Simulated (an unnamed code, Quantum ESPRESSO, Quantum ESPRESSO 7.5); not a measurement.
## honeycomb AsN, layer by layer

What does each added layer of honeycomb AsN bring in screening, and what does it do to the gap?

Program: Quantum ESPRESSO 7.5. Level of theory: plane-wave DFT, PBEsol, GBRV ultrasoft pseudopotentials (geometry by the unnamed code with PAW datasets; geometry under PBE and PBE-D3(BJ)). Results are calculated unless marked as measured.

## (1) The structure

The cell holds 2 atoms: 1 N and 1 As. Its edges and angles: a = 2.980 Å, b = 2.980 Å, c = 17.970 Å, α = 90.0°, β = 90.0°, γ = 120.0°. It derives from AsN. Vacuum lies along c.

As a file:

```cif
data_structure
_symmetry_space_group_name_H-M 'P 1'
_symmetry_Int_Tables_number 1
_cell_length_a 2.9800
_cell_length_b 2.9800
_cell_length_c 17.9700
_cell_angle_alpha 90.000
_cell_angle_beta 90.000
_cell_angle_gamma 120.000
_cell_volume 138.20
loop_
_atom_site_label
_atom_site_type_symbol
_atom_site_fract_x
_atom_site_fract_y
_atom_site_fract_z
_atom_site_occupancy
N1 N 0.66667 0.33333 0.47301 1
As2 As 0.33333 0.66667 0.52699 1
```

This sheet is a model structure: its symmetry is held, and its stability is not tested here.

## (2) Geometry from the unnamed code, 1 layer

A relaxation in the unnamed code fixes the structure of this slab for the runs on it.

The input, input.yaml:

```yaml
crystal:
  lattice:
    - [2.98, 0.0, 0.0]
    - [-1.49, 2.5807557033, 0.0]
    - [0.0, 0.0, 17.97]
  atoms:
    - { symbol: "N", position: [0.6666666667, 0.3333333333, 0.4730105732] }
    - { symbol: As, position: [0.3333333333, 0.6666666667, 0.5269894268] }
kpoints:
  mp_grid: { grid: [12, 12, 1] }
hamiltonian:
  xc: pbe
scf:
  occupations: { method: fermi_dirac, width: 0.05 }
  convergence: { dr2_threshold: 1.0e-08 }
efield:
  axis: 3
  dipole_correction: true
  ramp_position: 0.97
  ramp_width: 0.04
relax:
  f_tol: 0.01
  cell: { fix: [c, alpha, beta] }
output:
  write_potential: true
  write_density: true
  volumetric_format: npy
```

On the command line:

```bash
> dft run input.yaml --threads 4 --pin off --max-ram 8192MiB --backend cpu --events-out ev --progress --plain --runs-dir out
```

Numbers of over 12 decimals in the logs are rounded to 6 here.

What it wrote:

```text
Warning: relax.cell: scf.convergence.dr2_threshold = 1e-8 eV is looser than the 2e-10 eV advised for a relaxation that steers and ends on the stress (1e-10 eV for each atom of the cell: 2). What an SCF threshold leaves in a stress goes as its square root, and in the free energy as the threshold itself, and one threshold admits the most on a small cell: [figures from the program's tests cut] Set scf.convergence.dr2_threshold to 2e-10 eV or tighter. The threshold is an SCF's pass mark: one that does not reach it within its budget of iterations ends unconverged, or closes short of it on a stop that the run arms, and scf.convergence.dr2_threshold's page says what that costs each kind of run
Engine: dft, aarch64-unknown-linux-gnu
Pseudopotentials: kind: paw
Pseudopotential: N, paw, valence charge 5, recommended cutoff 420 eV (normal), N.paw
Pseudopotential: As, paw, valence charge 15, recommended cutoff 420 eV (normal), As.paw
Functional definition: PBE
  parameter kappa = 0.804
  parameter beta = 0.066725
  exchange = pbe_x(kappa = kappa, mu = beta*pi^2/3)
  correlation = pbe_c(beta = beta)
Crystal: 2 atoms, lattice volume = 138.201 Å³
Basis set: ecut = 420 eV, 2629 PW (Γ), exchange–correlation on 40×40×250 points (8 copies of the dense FFT grid, shifted against one another)
Bands: 14, of which v1, the nominal top of the filled ones, is band 10 counted from 1 (9 counted from 0)
Symmetry: 6 space group operations
Space group: P3m1 (ITA 156), of the structure as read, at distance tolerance 5.2e-5 Å
k-points: 19 of 144 (time reversal used)
Non-local potential: N, projectors of the file, l = 0: 2, l = 1: 2, l = 2: 1
Non-local potential: As, projectors of the file, l = 0: 2, l = 1: 2, l = 2: 3, l = 3: 1
PAW form: soft (Blöchl's): semilocal exchange-correlation on the pseudo side does not see the compensation charge
PAW one-centre angular grid: N, 110 points (default); XC on 64 Gauss nodes
PAW one-centre angular grid: As, 590 points (default); XC on 64 Gauss nodes
Initial density: superposition of atomic densities (neutral atoms: chi_scale 0, normalization atom), corrected by the library's trained network
Initial wavefunctions: pseudopotential atomic-orbital guess
Functional: x = pbe(κ = 0.804, μ = 0.219515), c = pbe(β = 0.066725)
SCF iter   1: F=—  HF=-5238.854010 eV  |F-HF|=—  |Δ(HF+E_count)|=         —  Δρ=2.85e-3  dr2=1.14e-2  ethr=1.77e-3  p=0.061 e·Å  D=7.95e-2 V/Å  ΔV_dip=-1.43 eV  dr2_dipole=3.32e-4  V_vac-E_F(+/−)=4.79/6.22 eV  ⟨swp⟩=6.9  Hψ=1734  notcnv=0
efield: sawtooth ramp at fractional position 0.9700 (set: `efield.ramp_position`, or a place that a band, a saddle search or an elastic batch's reference lends), width 0.0400; the density the first Hamiltonian is built on has a dipole p = 0.061 e·Å; the dipole correction subtracts the counter field D = 7.95e-2 V/Å, which shifts the + side's vacuum level by -1.43 eV against the − side's; the planar-averaged density in the ramp window peaks in size at 1.7e-5 e/Å³
preconditioner: auto → none  [insulator: Δε(μ)=2.063 eV  Ē_g=12.213 eV  σ=0.050 eV  W_gap=1.00  n_scr=10 (ndim 8)  ℏωp=10.0 eV  f_vac=0.746  D(μ)=0.00/eV (n_scr^D=0)  ε∞_Penn≈1.7]
SCF iter   2: F=—  HF=-5238.853634 eV  |F-HF|=—  |Δ(HF+E_count)|=   3.76e-4  Δρ=1.25e-3  dr2=2.55e-3  ethr=5.69e-5  p=0.072 e·Å  D=9.42e-2 V/Å  ΔV_dip=-1.69 eV  dr2_dipole=4.71e-4  V_vac-E_F(+/−)=4.80/6.49 eV  ⟨swp⟩=2.2  Hψ=588  notcnv=0
SCF iter   3: F=—  HF=-5238.855025 eV  |F-HF|=—  |Δ(HF+E_count)|=   1.39e-3  Δρ=1.39e-3  dr2=7.51e-3  ethr=1.28e-5  p=0.083 e·Å  D=1.09e-1 V/Å  ΔV_dip=-1.96 eV  dr2_dipole=6.81e-4  V_vac-E_F(+/−)=4.62/6.58 eV  ⟨swp⟩=2.1  Hψ=422  notcnv=0  recentre
SCF iter   4: F=—  HF=-5238.854055 eV  |F-HF|=—  |Δ(HF+E_count)|=   9.70e-4  Δρ=4.03e-4  dr2=2.00e-4  ethr=1.28e-5  p=0.078 e·Å  D=1.02e-1 V/Å  ΔV_dip=-1.84 eV  dr2_dipole=5.21e-5  V_vac-E_F(+/−)=4.71/6.55 eV  ⟨swp⟩=2.0  Hψ=388  notcnv=0
SCF iter   5: F=—  HF=-5238.854260 eV  |F-HF|=—  |Δ(HF+E_count)|=   2.06e-4  Δρ=6.79e-5  dr2=4.35e-6  ethr=1.00e-6  p=0.083 e·Å  D=1.08e-1 V/Å  ΔV_dip=-1.95 eV  dr2_dipole=5.40e-8  V_vac-E_F(+/−)=4.65/6.59 eV  ⟨swp⟩=2.1  Hψ=393  notcnv=0
SCF iter   6: F=—  HF=-5238.854279 eV  |F-HF|=—  |Δ(HF+E_count)|=   1.84e-5  Δρ=2.16e-5  dr2=4.40e-7  ethr=2.18e-8  p=0.083 e·Å  D=1.09e-1 V/Å  ΔV_dip=-1.95 eV  dr2_dipole=1.04e-8  V_vac-E_F(+/−)=4.64/6.60 eV  ⟨swp⟩=2.2  Hψ=376  notcnv=0
SCF iter   7: F=-5238.854280 eV  HF=-5238.854280 eV  |F-HF|=5.77e-9  |Δ(HF+E_count)|=   1.02e-6  Δρ=2.99e-6  dr2=8.65e-9  ethr=5.00e-11  p=0.083 e·Å  D=1.09e-1 V/Å  ΔV_dip=-1.96 eV  dr2_dipole=2.84e-10  V_vac-E_F(+/−)=4.64/6.60 eV  ⟨swp⟩=8.4  Hψ=1866  notcnv=0
SCF 1 converged in 7 iterations: F = -5238.854280 eV  dr2 = 8.65e-9
  greatest PAW one-centre occupation: 0.999 electrons in one spin orbital (limit 2), on the As atom at site 1 (counted from 0), in its partial waves of l = 2
relax step   1: F+E_penalty+E_count = -5238.85427985 eV  Δ(F+E_penalty+E_count) = +0.000e0 eV  max|allowed force component| = 3.669e-1 eV/Å  Δτ_max = 0.0000 Å  P = -0.471 GPa  Ω = 138.201 Å³  fix = [c, alpha, beta]  reactions: c -0.420 GPa  (7 SCF iters, accepted)
Crystal: 2 atoms, lattice volume = 138.052 Å³
Initial density: handed on by an earlier stage of this run
Initial wavefunctions: those handed on with the density
iter 1 solved again at ethr=1.04e-5 eV; its pass at ethr=3.10e-3 eV (dr2=2.07e-3 eV) is discarded
SCF iter   1: F=—  HF=-5238.859254 eV  |F-HF|=—  |Δ(HF+E_count)|=         —  Δρ=1.35e-3  dr2=2.07e-3  ethr=1.04e-5  p=0.083 e·Å  D=1.09e-1 V/Å  ΔV_dip=-1.96 eV  dr2_dipole=9.77e-6  V_vac-E_F(+/−)=4.64/6.60 eV  ⟨swp⟩=1.8  Hψ=1575  notcnv=0
efield: sawtooth ramp at fractional position 0.9700 (set: `efield.ramp_position`, or a place that a band, a saddle search or an elastic batch's reference lends), width 0.0400; the density the first Hamiltonian is built on has a dipole p = 0.083 e·Å; the dipole correction subtracts the counter field D = 1.09e-1 V/Å, which shifts the + side's vacuum level by -1.96 eV against the − side's; the planar-averaged density in the ramp window peaks in size at 5.0e-7 e/Å³
preconditioner: auto → none  [insulator: Δε(μ)=1.996 eV  Ē_g=12.344 eV  σ=0.050 eV  W_gap=1.00  n_scr=10 (ndim 8)  ℏωp=10.0 eV  f_vac=0.744  D(μ)=0.00/eV (n_scr^D=0)  ε∞_Penn≈1.7]
SCF iter   2: F=—  HF=-5238.858769 eV  |F-HF|=—  |Δ(HF+E_count)|=   4.85e-4  Δρ=7.00e-4  dr2=1.16e-3  ethr=1.03e-5  p=0.081 e·Å  D=1.06e-1 V/Å  ΔV_dip=-1.91 eV  dr2_dipole=9.56e-5  V_vac-E_F(+/−)=4.64/6.55 eV  ⟨swp⟩=2.0  Hψ=390  notcnv=0
[...]
SCF iter   2: F=—  HF=-5238.861051 eV  |F-HF|=—  |Δ(HF+E_count)|=   2.71e-4  Δρ=1.04e-3  dr2=3.55e-3  ethr=6.88e-6  p=0.082 e·Å  D=1.08e-1 V/Å  ΔV_dip=-1.95 eV  dr2_dipole=4.31e-4  V_vac-E_F(+/−)=4.62/6.57 eV  ⟨swp⟩=2.0  Hψ=413  notcnv=0  recentre
SCF iter   3: F=—  HF=-5238.860531 eV  |F-HF|=—  |Δ(HF+E_count)|=   5.20e-4  Δρ=4.00e-4  dr2=2.94e-4  ethr=6.88e-6  p=0.078 e·Å  D=1.03e-1 V/Å  ΔV_dip=-1.86 eV  dr2_dipole=1.31e-5  V_vac-E_F(+/−)=4.69/6.55 eV  ⟨swp⟩=2.0  Hψ=374  notcnv=0
SCF iter   4: F=—  HF=-5238.860487 eV  |F-HF|=—  |Δ(HF+E_count)|=   4.43e-5  Δρ=8.27e-5  dr2=4.92e-6  ethr=1.47e-6  p=0.078 e·Å  D=1.04e-1 V/Å  ΔV_dip=-1.86 eV  dr2_dipole=1.63e-8  V_vac-E_F(+/−)=4.68/6.54 eV  ⟨swp⟩=2.0  Hψ=318  notcnv=0
SCF iter   5: F=—  HF=-5238.860493 eV  |F-HF|=—  |Δ(HF+E_count)|=   5.90e-6  Δρ=1.36e-5  dr2=1.99e-7  ethr=2.46e-8  p=0.079 e·Å  D=1.04e-1 V/Å  ΔV_dip=-1.86 eV  dr2_dipole=1.07e-9  V_vac-E_F(+/−)=4.68/6.54 eV  ⟨swp⟩=2.2  Hψ=365  notcnv=0
SCF iter   6: F=—  HF=-5238.860493 eV  |F-HF|=—  |Δ(HF+E_count)|=   2.49e-8  Δρ=5.93e-6  dr2=2.05e-8  ethr=9.93e-10  p=0.078 e·Å  D=1.04e-1 V/Å  ΔV_dip=-1.86 eV  dr2_dipole=1.48e-10  V_vac-E_F(+/−)=4.68/6.54 eV  ⟨swp⟩=2.1  Hψ=350  notcnv=0
SCF iter   7: F=-5238.860493 eV  HF=-5238.860493 eV  |F-HF|=1.21e-9  |Δ(HF+E_count)|=  9.96e-10  Δρ=7.58e-7  dr2=1.22e-9  ethr=5.00e-11  p=0.078 e·Å  D=1.04e-1 V/Å  ΔV_dip=-1.86 eV  dr2_dipole=1.52e-12  V_vac-E_F(+/−)=4.68/6.54 eV  ⟨swp⟩=9.2  Hψ=1559  notcnv=0
SCF 3 converged in 7 iterations: F = -5238.860493 eV  dr2 = 1.22e-9
relax step   3: F+E_penalty+E_count = -5238.86049289 eV  Δ(F+E_penalty+E_count) = -1.894e-3 eV  max|allowed force component| = 5.697e-3 eV/Å  Δτ_max = 0.0019 Å  P = -0.005 GPa  Ω = 136.956 Å³  energy of the carried Pulay correction = +5.435e-4 eV  fix = [c, alpha, beta]  reactions: c +0.002 GPa  (7 SCF iters, accepted)
Initial wavefunctions: pseudopotential atomic-orbital guess (no wavefunctions were taken with the density)
iter 1 solved again at ethr=1.00e-6 eV; its pass at ethr=3.10e-3 eV (dr2=2.00e-4 eV) is discarded
SCF iter   1: F=—  HF=-5238.860035 eV  |F-HF|=—  |Δ(HF+E_count)|=         —  Δρ=1.78e-5  dr2=8.59e-8  ethr=1.00e-6  p=0.078 e·Å  D=1.04e-1 V/Å  ΔV_dip=-1.86 eV  dr2_dipole=8.19e-10  V_vac-E_F(+/−)=4.68/6.54 eV  ⟨swp⟩=4.1  Hψ=2493  notcnv=0
efield: sawtooth ramp at fractional position 0.9700 (set: `efield.ramp_position`, or a place that a band, a saddle search or an elastic batch's reference lends), width 0.0400; the density the first Hamiltonian is built on has a dipole p = 0.078 e·Å; the dipole correction subtracts the counter field D = 1.04e-1 V/Å, which shifts the + side's vacuum level by -1.86 eV against the − side's; the planar-averaged density in the ramp window peaks in size at 4.1e-7 e/Å³
eigensolver tolerance schedule: the retry pair's looser diagonalisation over-reported the residual by 2330.80 of it (diagonalisation noise at 3.05 of the residual, at the tolerance the schedule requests for it); recorded, not acted on — ethr = c·dr2/N_el stays at c = 1.0e-1
preconditioner: auto → none  [insulator: Δε(μ)=1.996 eV  Ē_g=12.438 eV  σ=0.050 eV  W_gap=1.00  n_scr=10 (ndim 8)  ℏωp=10.0 eV  f_vac=0.743  D(μ)=0.00/eV (n_scr^D=0)  ε∞_Penn≈1.7]
SCF iter   2: F=—  HF=-5238.860037 eV  |F-HF|=—  |Δ(HF+E_count)|=   2.08e-6  Δρ=1.10e-5  dr2=1.93e-7  ethr=4.29e-10  p=0.078 e·Å  D=1.04e-1 V/Å  ΔV_dip=-1.86 eV  dr2_dipole=1.81e-8  V_vac-E_F(+/−)=4.68/6.54 eV  ⟨swp⟩=3.6  Hψ=564  notcnv=0
SCF iter   3: F=—  HF=-5238.860037 eV  |F-HF|=—  |Δ(HF+E_count)|=   1.90e-8  Δρ=8.20e-6  dr2=1.44e-7  ethr=4.29e-10  p=0.079 e·Å  D=1.04e-1 V/Å  ΔV_dip=-1.86 eV  dr2_dipole=2.10e-8  V_vac-E_F(+/−)=4.68/6.54 eV  ⟨swp⟩=2.2  Hψ=358  notcnv=0
SCF iter   4: F=-5238.860037 eV  HF=-5238.860037 eV  |F-HF|=2.22e-9  |Δ(HF+E_count)|=   4.39e-9  Δρ=3.29e-6  dr2=8.50e-9  ethr=5.00e-11  p=0.078 e·Å  D=1.04e-1 V/Å  ΔV_dip=-1.86 eV  dr2_dipole=7.85e-10  V_vac-E_F(+/−)=4.68/6.54 eV  ⟨swp⟩=9.6  Hψ=1961  notcnv=0
SCF 4 converged in 4 iterations: F = -5238.860037 eV  dr2 = 8.50e-9
relax step   4: F+E_penalty+E_count = -5238.86003704 eV  Δ(F+E_penalty+E_count) = +4.559e-4 eV  max|allowed force component| = 5.714e-3 eV/Å  Δτ_max = 0.0000 Å  P = -0.011 GPa  Ω = 136.956 Å³  fix = [c, alpha, beta]  reactions: c +0.006 GPa  stress off target by 1.90e-2 GPa on what of the cell is left free  SCF on the basis re-selected at this cell (its energy is not comparable with the rows above)  (4 SCF iters)
basis re-selected at this cell: Δ(F+E_penalty+E_count) = +4.559e-4 eV, ΔP = -0.006 GPa vs the last step (what re-selecting the basis moved, of the pressure what is left beyond the Pulay correction that the steps carried, after the strain that the cell walked since its last selection, with what the two solves' SCF thresholds leave and, on support functions, any second-order correction that the steps lacked; it is no m [...]
WARN: The output density's exchange-correlation potential varies sharply where the density is thin. Do not read a vacuum level from v_tot or v_xc, or from such a field of the output density. On a cell that repeats whose density bears no net charge and no dipole along the vacuum's axis use v_es (v_loc + v_h of the components); under efield.dipole_correction with no amplitude use v_es + v_field, which holds any externa [...]
SCF converged after 4 iterations
Free energy (F): -5238.860037 eV
Harris-Foulkes:  -5238.860037 eV  (|F-HF|=2.22e-9)
Internal energy: -5238.860037 eV  (E = F + TS)
E sigma→0 (E₀):  -5238.860037 eV
Fermi energy:    -2.388337 eV
Dipole field:    D = 0.103642 V/Å  (p = 0.078444 e·Å, saw-weighted, corrected)
Work function:   Φ+ = 4.6778 eV   Φ− = 6.5403 eV
Levels:          The Fermi level and band energies are counted from a zero that moves with the ramp; work functions are not
--- Per-component energies (eV) ---
  E_band       = -489.991236
  E_kinetic    = 229.915825
  E_local      = -12661.060339  (includes V_loc(G=0)·N_el)
  E_nonlocal   = -623.005382
  E_hartree    = 6253.427959
  E_xc         = -138.259806
  E_vxc        = -154.178528  (∫ρ·V_xc dr)
  E_paw        = -1962.595542  (= ΣΔE_a)
  E_vpaw       = 212.337474  (= ΣTr[D̂ρ^β])
  E_aug_tail   = 0.000094  (compensation charges beyond the density's cutoff)
  E_efield     = 0.004065  (sawtooth field / dipole correction)
  E_vefield    = -0.856555  (∫n·V_field dr)
  E_ewald      = 3662.713089
  E_smearing   = -0.000000  (= −TS)
  E_closure    = -0.000000  (closes the sum)
  Σ components = -5238.860037   (vs F -5238.860037, Δ=0.00e0)
--- Forces (eV/Å), atoms counted from 1 ---
  atom   1  N      0.00000000     0.00000000    -0.00574513
  atom   2  As     0.00000000     0.00000000     0.00568382
  max |Σ_I F_I| component: 6.13e-5 eV/Å
--- Stress (GPa, compression-positive) ---
       -0.019014      -0.000000      -0.000000
       -0.000000      -0.019014       0.000000
       -0.000000       0.000000       0.006411
  P = ⅓ Tr σ = -0.0105 GPa (-0.105 kbar)
--- Band table (eV; the first three rows and the last of 19) ---
  k-point 0: bands = [... 6 lower, -11.0662, -4.9431, -4.9431, -3.8041, -0.8132, 2.0165, 3.0063, 3.0063]
  k-point 1: bands = [... 6 lower, -11.0065, -5.6874, -5.1039, -3.6924, -0.2950, 2.1708, 2.5150, 3.1438]
  k-point 2: bands = [... 6 lower, -10.9132, -7.0450, -5.5049, -3.5312, 0.2937, 1.7136, 2.7711, 3.4324]
  k-point 18: bands = [... 6 lower, -13.6727, -9.9298, -5.7676, -4.7215, -0.6562, 1.8744, 4.2766, 8.0241]
--- Relaxed structure (3 steps of the walk, 3 accepted, 1 SCFs on fresh bases) ---
  F+E_penalty+E_count = -5238.86003704 eV   max|allowed force component| = 5.714e-3 eV/Å   (the final SCF, on the basis selected at the relaxed cell)
  cell:  # Å, volume = 136.9562 Å³
    - [2.966548, -9.956249363906231e-19, 0]
    - [-1.483274, 2.569106, 0]
    - [0, 0, 17.97]
  atoms:
    - { symbol: N, position: [0.666667, 0.333333, 0.473573] }
    - { symbol: As, position: [0.333333, 0.666667, 0.526427] }
```

Run time: 4 s. Hardware: 4 threads of Arm Neoverse V2, shared host; peak memory 0.38 GiB; 14 s of CPU time.

The steps of the relaxation:

```tsv
step	energy less that of the first step (eV)	largest force component (eV/Å)	pressure (GPa)	volume (Å³)
1	0.0000	0.3669	-0.47	138.20
2	-0.0043	0.1065	-0.27	138.05
3	-0.0062	0.0057	0.00	136.96
4*	-0.0058	0.0057	-0.01	136.96
```

Relaxation steps marked * repeat the geometry before them on a plane-wave basis chosen anew for their cell, so energy and pressure can jump there.

```tsv
cell as run	before	after	change
a (Å)	2.980	2.967	-0.5 %
b (Å)	2.980	2.967	-0.5 %
```

The atoms that moved most (Å, along periodic axes as changes of fractional coordinates times the final cell, across vacuum about the mean position):

```tsv
atom	dx	dy	dz	length
N1	0.000	0.000	0.010	0.010
As2	0.000	0.000	-0.010	0.010
```

Final coordinates:

```xyz
2
Lattice="2.9665 0.0000 0.0000 -1.4833 2.5691 0.0000 0.0000 0.0000 17.9700" Properties=species:S:1:pos:R:3
N     1.4833    0.8564    8.5101
As    0.0000    1.7127    9.4599
```

Read from the output:

| Item | Value |
| --- | --- |
| free energy | -5238.8600 eV |
| Fermi energy | -2.388 eV |
| gap by band count | 1.996 eV |
| symmetry operations | 6 |
| dipole along the normal | 0.07844 e·Å |
| vacuum level at the upper face over a Fermi level inside the gap | 4.678 eV |
| vacuum level at the lower face over a Fermi level inside the gap | 6.540 eV |

[end of part 1 of 8]

[Logs are printed without paths, hosts, clocks, repeated set-up lines and the standing remarks that a program may print on its own settings, such as how far it seeks lower states.]

[Hosts, paths, dates, database ids (printed as entryN), source tags and the programs' standing remarks are cut or masked in the printed files.]

[Maps of the electrostatic potential energy from the unnamed code leave out the sawtooth potential of an applied field or a dipole correction, so their vacuum need not be flat; planar profiles and work functions include it.]
